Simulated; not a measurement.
# 4-layer 2H-VS2 (2H stacking) in a perpendicular field, part 2 of 3

What dipole does a perpendicular field induce in the 4-layer 2H-VS2 (2H stacking)? A positive field points along +c.

Plane-wave DFT, PBE-D3(BJ), built-in PAW.

So far. Step 2 (Relaxation): The lattice constant a goes from 3.170 to 3.136 Å.

## (3) Atoms held, field 0

A sawtooth potential applies the field, turning back in the middle of the vacuum. With the dipole correction the typed value is the field outside the slab. The induced dipole is small, so the SCF threshold is tight.

The cell differs from the one that the last finished run ended in (c 74.994 → 38.455 Å).

input.yaml

```yaml
crystal:
  lattice:
    - [3.1355656268, 0.0, 0.0]
    - [-1.5677828134, 2.715479488, 0.0]
    - [0.0, 0.0, 38.4546628709]
  atoms:
    - { symbol: S, position: [0.3333333333, 0.6666666667, 0.2340418386], spin: -0.02 }
    - { symbol: V, position: [0.0, 0.0, 0.2730497031], spin: 0.67 }
    - { symbol: S, position: [0.3333333333, 0.6666666667, 0.3114744813], spin: -0.03 }
    - { symbol: S, position: [0.0, 0.0, 0.385875636], spin: -0.02 }
    - { symbol: V, position: [0.3333333333, 0.6666666667, 0.4244641784], spin: 0.62 }
    - { symbol: S, position: [0.0, 0.0, 0.4629724206], spin: -0.03 }
    - { symbol: S, position: [0.3333333333, 0.6666666667, 0.5370275794], spin: -0.03 }
    - { symbol: V, position: [0.0, 0.0, 0.5755358216], spin: 0.62 }
    - { symbol: S, position: [0.3333333333, 0.6666666667, 0.614124364], spin: -0.02 }
    - { symbol: S, position: [0.0, 0.0, 0.6885255187], spin: -0.03 }
    - { symbol: V, position: [0.3333333333, 0.6666666667, 0.7269502969], spin: 0.67 }
    - { symbol: S, position: [0.0, 0.0, 0.7659581614], spin: -0.02 }
magnetization:
  spin_polarized: true
kpoints:
  mp_grid: { grid: [18, 18, 1] }
  band_path:
    path: [[0, 0, 0], [0.5, 0, 0], [0.33333333, 0.33333333, 0], [0, 0, 0]]
    npoints: 16
hamiltonian:
  xc: pbe
  dispersion: d3bj
scf:
  occupations: { method: fermi_dirac, width: 0.02585 }
  convergence: { dr2_threshold: 1.0e-10 }
efield:
  axis: 3
  dipole_correction: true
  ramp_position: 0.97
  ramp_width: 0.06
  amplitude: 0
output:
  dos: { projected: true, e_range: [-6, 5] }
  bader: true
  write_potential: true
  write_density: true
  volumetric_format: npy
  elf: true
```

Run with:

```
> dft run input.yaml --threads 4 --pin off --max-ram 12288MiB --backend cpu --events-out ev --progress --plain --runs-dir out
```

Numbers of over 12 decimals in the logs are rounded to 6 here.

The program printed:

```text
[...]
Crystal: 12 atoms, lattice volume = 327.425 Å³
Basis set: ecut = 420 eV, 6357 PW (Γ)
Bands: 64, of which v1, the nominal top of the filled ones, is band 50 counted from 1 (49 counted from 0)
Symmetry: 6 space group operations
k-points: 37 of 324 (time reversal used)
[...]
Starting moments: Σ|m| = 2.78 μB on 12 of 12 sites
[...]
SCF iter   1: F=—  HF=-18877.889669 eV  |F-HF|=—  |Δ(HF+E_count)|=         —  Δρ=2.92e-2 (↑2.92e-2 ↓1.74e-2)  dr2=7.78e0  dr2_m=3.73e-1  M=0.958 μB ∫|m|=1.294 μB  β_m=0.50  ethr=3.10e-3  p=0.000 e·Å  D=2.31e-13 V/Å  ΔV_dip=-0.00 eV  dr2_dipole=4.93e-9  V_vac-E_F(+/−)=6.50/6.50 eV  ⟨swp⟩=7.6  Hψ=20660  notcnv=0
[...]
efield: sawtooth ramp at fractional position 0.9700 (set: `efield.ramp_position`, or a place that a band, a saddle search or an elastic batch's reference lends), width 0.0600; the density the first Hamiltonian is built on has a dipole p = 0.000 e·Å; the dipole correction subtracts the counter field D = 2.31e-13 V/Å, which shifts the + side's vacuum level by -0.00 eV against the − side's; the planar-averaged density in the ramp window peaks in size at 5.6e-7 e/Å³
[...]
SCF iter   2: F=—  HF=-18878.576417 eV  |F-HF|=—  |Δ(HF+E_count)|=   6.87e-1  Δρ=1.54e-2 (↑1.54e-2 ↓1.00e-2)  dr2=1.78e0  dr2_m=7.92e-2  M=1.077 μB ∫|m|=1.325 μB  β_m=0.42  ethr=3.10e-3  p=0.000 e·Å  D=1.53e-5 V/Å  ΔV_dip=-0.00 eV  dr2_dipole=1.03e-8  V_vac-E_F(+/−)=5.93/5.93 eV  ⟨swp⟩=2.0  Hψ=7981  notcnv=0  defer=361
density mixer auto → msr1: a metal under ldos (density of states about μ 1.19 of a free-electron gas's, 26 screened modes)
SCF iter   3: F=—  HF=-18880.693757 eV  |F-HF|=—  |Δ(HF+E_count)|=    2.12e0  Δρ=6.12e-3 (↑4.31e-3 ↓6.12e-3)  dr2=2.83e-1  dr2_m=1.03e-2  M=1.483 μB ∫|m|=1.662 μB  β_m=0.60  ethr=1.78e-3  p=0.000 e·Å  D=5.82e-6 V/Å  ΔV_dip=-0.00 eV  dr2_dipole=5.60e-7  V_vac-E_F(+/−)=5.71/5.71 eV  ⟨swp⟩=2.0  Hψ=7407  notcnv=0  defer=361
[...]
SCF iter  18: F=-18881.191650 eV  HF=-18881.191650 eV  |F-HF|=7.28e-12  |Δ(HF+E_count)|=  3.64e-11  Δρ=2.75e-8 (↑2.75e-8 ↓2.21e-8)  dr2=1.31e-11  dr2_m=6.37e-13  M=3.298 μB ∫|m|=3.898 μB  ethr=1.00e-12  p=0.000 e·Å  D=7.08e-10 V/Å  ΔV_dip=-0.00 eV  dr2_dipole=1.47e-12  V_vac-E_F(+/−)=5.98/5.98 eV  ⟨swp⟩=9.1  Hψ=15831  notcnv=0
SCF 1 converged in 18 iterations: F = -18881.191650 eV  dr2 = 1.31e-11
[...]
NSCF: frozen V_eff on 49 k-points
efield: sawtooth ramp at fractional position 0.9700 (kept from the solve that this one continues, or follows in the run), width 0.0600; the density the first Hamiltonian is built on has a dipole p = 0.000 e·Å; the dipole correction subtracts the counter field D = 7.08e-10 V/Å, which shifts the + side's vacuum level by -0.00 eV against the − side's; the planar-averaged density in the ramp window peaks in size at 6.9e-7 e/Å³
SCF converged after 18 iterations
Magnetization: 3.2978 μB (51.6489 up, 48.3511 down)
Absolute magnetization: 3.8989 μB (∫|ρ↑−ρ↓|, with the PAW one-centre terms)
[...]
Per-site moments (μB) at R_I (Å): [(-0.021138, 0.969801), (0.703375, 0.963926), (-0.025476, 0.963926), (-0.025315, 0.965571), (0.654438, 0.964764), (-0.026080, 0.964764), (-0.026080, 0.964764), (0.654438, 0.964764), (-0.025315, 0.965571), (-0.025476, 0.963926), (0.703375, 0.963926), (-0.021138, 0.969801)]
Free energy (F): -18881.191650 eV
[...]
Internal energy: -18881.182587 eV  (E = F + TS)
E sigma→0 (E₀):  -18881.187118 eV
Entropy (-TS):   -0.009063 eV (-0.755 meV/atom)
Fermi energy:    3.344102 eV
Dipole field:    D = 0.000001 V/Å  (p = 0.000002 e·Å, saw-weighted, corrected)
Work function:   Φ+ = 5.9783 eV   Φ− = 5.9784 eV
Levels:          The Fermi level and band energies are counted from a zero that moves with the ramp; work functions are not
[...]
--- Band table (eV; the first three rows and the last of 74) ---
  k-point 0 ↑: bands = [... 46 lower, 2.3023, 2.8320, 3.2149, 3.7306, 3.9160, 4.0157, 5.9226, 5.9226, ... 10 higher]
  k-point 1 ↑: bands = [... 46 lower, 2.4244, 2.8916, 3.2110, 3.6991, 3.8565, 3.9396, 5.8489, 5.8566, ... 10 higher]
  k-point 2 ↑: bands = [... 46 lower, 2.5277, 2.9433, 3.1858, 3.5682, 3.6654, 3.7121, 5.6537, 5.6551, ... 10 higher]
  k-point 36 ↓: bands = [... 46 lower, 1.9226, 1.9226, 4.0084, 4.0592, 4.1141, 4.1373, 5.2281, 5.2281, ... 10 higher]
--- Bader charges: 12 sites ---
  site symbol  charge [e]  shift [e]    m [muB]
     0      S     -0.7028     0.0012     0.0248
     1      V      1.4110     0.0023     0.8155
     2      S     -0.7066     0.0012     0.0216
     3      S     -0.7033     0.0012     0.0154
     4      V      1.4050     0.0023     0.7571
     5      S     -0.7032     0.0011     0.0146
     6      S     -0.7032     0.0011     0.0146
     7      V      1.4050     0.0023     0.7571
     8      S     -0.7033     0.0012     0.0154
     9      S     -0.7066     0.0012     0.0216
    10      V      1.4110     0.0023     0.8155
    11      S     -0.7028     0.0012     0.0248
  estimated error of the sums over rays = 8.2e-4 e
```

Elapsed: 2.6 min, on 4 threads of Arm Neoverse V1, shared host; peak memory 1.9 GiB.

Numbers from this step:

| Quantity | Value |
| --- | --- |
| energy at zero smearing | -18881.1871 eV |
| total moment | 3.298 μB |
| work function, upper face | 5.978 eV |
| dipole along the normal | 2.31e-6 e·Å |

The electron's electrostatic potential energy less the Fermi level oscillates, so the rows of the table below give means over windows of 2 Å about each position, cut where the curve ends. Its maxima inside the range that stand out by 2 % of the span (Å: eV): 13.4: -0.493, 19.2: -0.557, 25.1: -0.493. Its minima: 11.0: -7.87, 16.8: -7.89, 21.6: -7.89, 27.5: -7.87.

Running mean over a fixed 2.7 Å (it still follows the layers) of the planar mean; the ramp of the sawtooth is left out. Electron's electrostatic potential energy less the Fermi level against z; means over each step:

```csv
z (Å),electron's electrostatic potential energy less the Fermi level (eV)
4,5.98
6,5.85
8,0.660
10,-7.17
12,-4.41
14,-1.77
16,-7.50
18,-3.78
20,-2.29
22,-7.67
24,-3.09
26,-2.81
28,-7.65
30,-1.57
32,5.47
34,5.98
```

The density of states has structure finer than the step of the table below, so its rows give means over 0.25 eV, whole bins alone (the curve runs from -6 to 1.99 eV). Peaks (eV: height): total -4.730: 14.4, -3.710: 15.6, -3.490: 18.5, -2.580: 12.6, -1.560: 17.1, -1.420: 22.7, 1.580: 15.2; up -3.630: 9.33, -3.440: 9.22, -1.560: 9.90, -0.540: 10.7, 1.330: 11.7, 1.580: 15.2, 1.690: 11.8; down -4.730: 7.10, -3.710: 10.7, -3.490: 9.36, -3.270: 8.31, -2.420: 6.20, -1.420: 13.7, 0.230: 9.29.

The density of states by energy, zero at the Fermi level; means over each step; values in states/eV a cell:

```csv
energy (eV),total,up,down
-5.75,3.21,2.03,1.18
-5.50,5.37,2.87,2.50
-5.25,7.93,4.38,3.55
-5.00,7.83,3.55,4.28
-4.75,11.6,6.06,5.51
-4.50,7.83,3.39,4.44
-4.25,5.92,2.98,2.94
-4.00,7.80,4.30,3.50
-3.75,9.22,4.77,4.46
-3.50,10.5,5.50,5.01
-3.25,7.74,2.89,4.85
-3.00,8.06,4.49,3.56
-2.75,11.3,6.02,5.23
-2.50,11.5,5.74,5.80
-2.25,8.49,3.93,4.56
-2.00,8.61,5.02,3.58
-1.75,10.0,5.64,4.39
-1.50,17.1,8.20,8.92
-1.25,16.4,6.92,9.48
-1.00,8.31,3.41,4.90
-0.75,5.45,3.53,1.92
-0.50,8.87,8.40,0.468
-0.25,4.91,4.06,0.852
0.00,4.41,1.34,3.07
0.25,7.35,0.585,6.77
0.50,3.91,0.294,3.62
0.75,1.52,0.0149,1.50
1.00,1.41,0.908,0.500
1.25,5.32,5.09,0.227
1.50,8.62,8.61,0.00875
1.75,8.04,8.04,0.00285
```

Projected DOS per atom over height of the atomic layer and energy from the Fermi level. Layers: S V S S V S S V S S V S from below.

Ten even steps from '_' (0.03 states/eV) to '@' (1.73 states/eV), each cell a mean:
```
..##....%%....%%....##..
..@@....@@....@@....@@..
__::____::____::____::__
__::____..____..____::__
__**____**____**____**__
__==____**____**____==__
..**__..**....**..__**..
::==::..==....==..::==::
##--**++--++++--++**--##
@@##%%%%**%%%%**%%%%##@@
--==--==++====++==--==--
--==----==----==----==--
++++++++++++++++++++++++
++--====--====--====--++
==::====::====::====::==
**--**++::====::++**--**
==::====::====::====::==
--..::--..----..--::..--
**--++++--++++--++++--**
--::++==::====::==++::--
::..----..----..----..::
____....__....__....____
```
Columns: height of the atomic layer (Å) from 9 to 29.5 (not evenly spaced); rows upwards: energy from the Fermi level (eV) from -5.96 to 1.96.

Projected DOS per atom, spin up over height of the atomic layer and energy from the Fermi level. Layers: S V S S V S S V S S V S from below.

Ten even steps from '_' (0.00 states/eV) to '@' (1.73 states/eV), each cell a mean:
```
..##....##....##....##..
..@@....@@....@@....@@..
__::____::____::____::__
________________________
________________________
__..____..____..____..__
..**__..**....**..__**..
..==....--....--....==..
::..::::..::::..::::..::
==--====--====--====--==
::--::::--::::--::::--::
..::....::....::....::..
::--::::--::::--::::--::
::::::::::::::::::::::::
........................
--..::::..::::..::::..--
::..::::..::::..::::..::
..__................__..
--..::::..::::..::::..--
....::::........::::....
..__................__..
______..__....__..______
```
Columns: height of the atomic layer (Å) from 9 to 29.5 (not evenly spaced); rows upwards: energy from the Fermi level (eV) from -5.96 to 1.96.

Projected DOS per atom, spin down over height of the atomic layer and energy from the Fermi level. Layers: S V S S V S S V S S V S from below.

Ten even steps from '0' (0.00 states/eV) to '9' (1.15 states/eV), each cell a mean:
```
000020020000
000000000000
000000000000
030020020030
090090090090
050060060050
000000000000
101101101101
635525525536
756757757657
222233332222
333232232333
334434434433
323323323323
423424424324
425313313524
212313313212
312212212213
524424424425
214313313412
102212212201
000001100000
```
Columns: height of the atomic layer (Å) from 9 to 29.5 (not evenly spaced); rows upwards: energy from the Fermi level (eV) from -5.96 to 1.96.

Deep bands are left out, so band numbers here count from the lowest band kept and differ from the log's. The electronic bands at the labelled points (eV, zero at the Fermi level; # counts the bands kept):

```csv
point,up #25,up #26,up #27,up #28,down #25,down #26,down #27,down #28
Γ,-0.13,0.39,0.57,0.67,0.68,1.03,1.29,1.42
halfway,-0.54,-0.49,-0.46,-0.44,0.17,0.25,0.31,0.33
M,-0.84,-0.74,-0.66,-0.60,-0.20,-0.07,0.04,0.10
halfway,-0.36,-0.30,-0.24,-0.19,0.31,0.39,0.47,0.50
K,-0.05,-0.02,0.02,0.07,0.66,0.72,0.77,0.79
halfway,-0.57,-0.55,-0.52,-0.50,0.15,0.21,0.26,0.28
Γ,-0.13,0.39,0.57,0.67,0.68,1.03,1.29,1.42
```

Site moment by atom:

```csv
atom,site moment (μB)
S1,-0.021
V2,0.703
S3,-0.025
S4,-0.025
V5,0.654
S6,-0.026
S7,-0.026
V8,0.654
S9,-0.025
S10,-0.025
V11,0.703
S12,-0.021
```

Spin density in the ca plane at fractional y = 0.667, with atoms of S and V within 0.2 Å of it.

Ten even steps from '0' (-0.02 e/Å³) to '9' (0.70 e/Å³), each cell a mean:
```
00000000000000000000000010000000000000000000
00000000000000000000000010000000000000000000
00000000000000000000000000000000000000001000
00000000000000000000000000000000000000013100
00000000000000000000000000000000000000259520
00000000000000000000000000000000000001269520
00000000000000000000000000000000000000024100
00000000000000000000000000000000000000001000
```
Columns run along c (16.0 Å, from fractional 0.05 to 0.46 of the cell), rows up along a (3.1 Å). Atoms in or near the plane, at fractional coordinates: S at (0.23, 0.33), S at (0.31, 0.33), V at (0.42, 0.33).

Electrostatic potential energy in the ca plane at fractional y = 0.667, with atoms of S and V within 0.2 Å of it. With pseudopotentials it is smooth inside the atoms' cores, unlike the true potential.

Values in eV, 5 rows by 16 columns, each cell a mean:
```
  9   9   9   9   9   9   8   5  -5  -3   6   8   3  -2   3   1
  9   9   9   9   9   9   6  -1  -1  -1  -1   7   5   1  -4   0
  9   9   9   9   9   9  -3 -27  -2  -7 -27   2   8   0 -25 -12
  9   9   9   9   9   9  -6 -29  -4 -10 -29   0   8  -1 -25 -14
  9   9   9   9   9   9   4 -11   0  -2 -10   6   6   1 -13  -3
```
Columns run along c (16.0 Å, from fractional 0.05 to 0.46 of the cell; values clipped at the 3rd and 97th percentile), rows up along a (3.1 Å). Atoms in or near the plane, at fractional coordinates: S at (0.23, 0.33), S at (0.31, 0.33), V at (0.42, 0.33).

ELF of down spins in the ca plane at fractional y = 0.667, with atoms of S and V within 0.2 Å of it. It is the smooth field of the valence electrons, not physical close to the nuclei.

Values, 5 rows by 16 columns, each cell a mean:
```
0.00 0.00 0.00 0.00 0.00 0.01 0.11 0.28 0.13 0.16 0.27 0.08 0.62 0.77 0.33 0.65
0.00 0.00 0.00 0.00 0.00 0.10 0.47 0.65 0.27 0.35 0.65 0.25 0.47 0.66 0.21 0.49
0.00 0.00 0.00 0.00 0.03 0.42 0.87 0.59 0.52 0.60 0.62 0.62 0.12 0.21 0.61 0.31
0.00 0.00 0.00 0.00 0.04 0.48 0.89 0.40 0.53 0.59 0.44 0.68 0.07 0.13 0.70 0.32
0.00 0.00 0.00 0.00 0.01 0.21 0.70 0.79 0.39 0.49 0.79 0.40 0.33 0.52 0.28 0.39
```
Columns run along c (16.0 Å, from fractional 0.05 to 0.46 of the cell), rows up along a (3.1 Å). Atoms in or near the plane, at fractional coordinates: S at (0.23, 0.33), S at (0.31, 0.33), V at (0.42, 0.33).

The work function of the upper face is 5.98 eV.

## (4) Single point, field 0.05 V/Å

Changes to input.yaml since step 3:

```diff
@@ -36,6 +36,4 @@
   ramp_width: 0.06
-  amplitude: 0
+  amplitude: 0.05
 output:
-  dos: { projected: true, e_range: [-6, 5] }
-  bader: true
   write_potential: true
@@ -43,2 +41 @@
   volumetric_format: npy
-  elf: true
```

The program printed:

```text
[...]
Crystal: 12 atoms, lattice volume = 327.425 Å³
Basis set: ecut = 420 eV, 6357 PW (Γ)
Bands: 64, of which v1, the nominal top of the filled ones, is band 50 counted from 1 (49 counted from 0)
Symmetry: 6 space group operations
k-points: 37 of 324 (time reversal used)
[...]
Starting moments: Σ|m| = 2.78 μB on 12 of 12 sites
[...]
k-point 1 ↑: bands = [... 46 lower, 2.4243, 2.8915, 3.2110, 3.6991, 3.8565, 3.9395, 5.8488, 5.8566, ... 10 higher]
  k-point 2 ↑: bands = [... 46 lower, 2.5277, 2.9432, 3.1858, 3.5681, 3.6654, 3.7121, 5.6511, 5.6575, ... 10 higher]
  k-point 36 ↓: bands = [... 46 lower, 1.9206, 1.9246, 4.0084, 4.0591, 4.1139, 4.1373, 5.2279, 5.2281, ... 10 higher]
[key lines of the parts left out:]
SCF converged after 18 iterations
Magnetization: 3.2978 μB (51.6489 up, 48.3511 down)
Free energy (F): -18881.192972 eV
Fermi energy:    3.344036 eV
Dipole field:    D = 0.029242 V/Å  (p = 0.052912 e·Å, saw-weighted, corrected)
```

It took 2.2 min on 4 threads; peak memory 1.9 GiB.

The dipole is 0.0529 e·Å.

## (5) Atoms held, field -0.05 V/Å

Changes to input.yaml since step 4:

```diff
@@ -36,3 +36,3 @@
   ramp_width: 0.06
-  amplitude: 0.05
+  amplitude: -0.05
 output:
```

The program printed:

```text
[...]
Crystal: 12 atoms, lattice volume = 327.425 Å³
Basis set: ecut = 420 eV, 6357 PW (Γ)
Bands: 64, of which v1, the nominal top of the filled ones, is band 50 counted from 1 (49 counted from 0)
Symmetry: 6 space group operations
k-points: 37 of 324 (time reversal used)
[...]
Starting moments: Σ|m| = 2.78 μB on 12 of 12 sites
[...]
k-point 1 ↑: bands = [... 46 lower, 2.4243, 2.8915, 3.2110, 3.6991, 3.8565, 3.9395, 5.8488, 5.8566, ... 10 higher]
  k-point 2 ↑: bands = [... 46 lower, 2.5277, 2.9432, 3.1858, 3.5681, 3.6654, 3.7121, 5.6511, 5.6575, ... 10 higher]
  k-point 36 ↓: bands = [... 46 lower, 1.9206, 1.9246, 4.0084, 4.0591, 4.1139, 4.1373, 5.2279, 5.2281, ... 10 higher]
[key lines of the parts left out:]
SCF converged after 18 iterations
Magnetization: 3.2978 μB (51.6489 up, 48.3511 down)
Free energy (F): -18881.192972 eV
Fermi energy:    3.344036 eV
Dipole field:    D = -0.029242 V/Å  (p = -0.052913 e·Å, saw-weighted, corrected)
```

The job ended after 2.2 min (4 threads; peak memory 1.9 GiB; 8.6 min of CPU time).

The dipole is -0.0529 e·Å.

## (6) Single point, field 0.1 V/Å

Changes to input.yaml since step 5:

```diff
@@ -34,5 +34,5 @@
   dipole_correction: true
-  ramp_position: 0.97
-  ramp_width: 0.06
-  amplitude: -0.05
+  ramp_position: 0.9675
+  ramp_width: 0.065
+  amplitude: 0.1
 output:
```

The program printed:

```text
[...]
Crystal: 12 atoms, lattice volume = 327.425 Å³
Basis set: ecut = 420 eV, 6357 PW (Γ)
Bands: 64, of which v1, the nominal top of the filled ones, is band 50 counted from 1 (49 counted from 0)
Symmetry: 6 space group operations
k-points: 37 of 324 (time reversal used)
[...]
Starting moments: Σ|m| = 2.78 μB on 12 of 12 sites
[...]
k-point 1 ↑: bands = [... 46 lower, 2.4242, 2.8913, 3.2109, 3.6989, 3.8563, 3.9393, 5.8485, 5.8563, ... 10 higher]
  k-point 2 ↑: bands = [... 46 lower, 2.5275, 2.9431, 3.1857, 3.5680, 3.6652, 3.7119, 5.6477, 5.6604, ... 10 higher]
  k-point 36 ↓: bands = [... 46 lower, 1.9187, 1.9265, 4.0081, 4.0588, 4.1136, 4.1374, 5.2276, 5.2280, ... 10 higher]
[key lines of the parts left out:]
SCF converged after 18 iterations
Magnetization: 3.2977 μB (51.6488 up, 48.3512 down)
Free energy (F): -18881.196941 eV
Fermi energy:    3.343838 eV
Dipole field:    D = 0.058484 V/Å  (p = 0.105825 e·Å, saw-weighted, corrected)
```

Run time: 2.2 min. Hardware: 4 threads; peak memory 1.9 GiB.

The dipole is 0.106 e·Å.

## (7) Single point, field 0.2 V/Å

Changes to input.yaml since step 6:

```diff
@@ -36,3 +36,3 @@
   ramp_width: 0.065
-  amplitude: 0.1
+  amplitude: 0.2
 output:
```

The program printed:

```text
[...]
Crystal: 12 atoms, lattice volume = 327.425 Å³
Basis set: ecut = 420 eV, 6357 PW (Γ)
Bands: 64, of which v1, the nominal top of the filled ones, is band 50 counted from 1 (49 counted from 0)
Symmetry: 6 space group operations
k-points: 37 of 324 (time reversal used)
[...]
Starting moments: Σ|m| = 2.78 μB on 12 of 12 sites
[...]
k-point 1 ↑: bands = [... 46 lower, 2.4236, 2.8907, 3.2105, 3.6983, 3.8557, 3.9386, 5.8473, 5.8553, ... 10 higher]
  k-point 2 ↑: bands = [... 46 lower, 2.5269, 2.9424, 3.1854, 3.5674, 3.6646, 3.7112, 5.6406, 5.6656, ... 10 higher]
  k-point 36 ↓: bands = [... 46 lower, 1.9149, 1.9306, 4.0073, 4.0578, 4.1121, 4.1379, 5.2266, 5.2275, ... 10 higher]
[key lines of the parts left out:]
SCF converged after 18 iterations
Magnetization: 3.2972 μB (51.6486 up, 48.3514 down)
Free energy (F): -18881.212814 eV
Fermi energy:    3.343048 eV
Dipole field:    D = 0.116969 V/Å  (p = 0.211650 e·Å, saw-weighted, corrected)
```

The job ended after 2.2 min (4 threads; peak memory 1.9 GiB; 8.6 min of CPU time).

The dipole is 0.212 e·Å.

[end of part 2 of 3]

[Logs are printed without paths, hosts, clocks, repeated set-up lines and the standing remarks that a program may print on its own settings, such as how far it seeks lower states.]

[Hosts, paths, dates, database ids (printed as entryN), source tags and the programs' standing remarks are cut or masked in the printed files.]

[Maps of the electrostatic potential energy from the program leave out the sawtooth potential of an applied field or a dipole correction, so their vacuum need not be flat; planar profiles and work functions include it.]
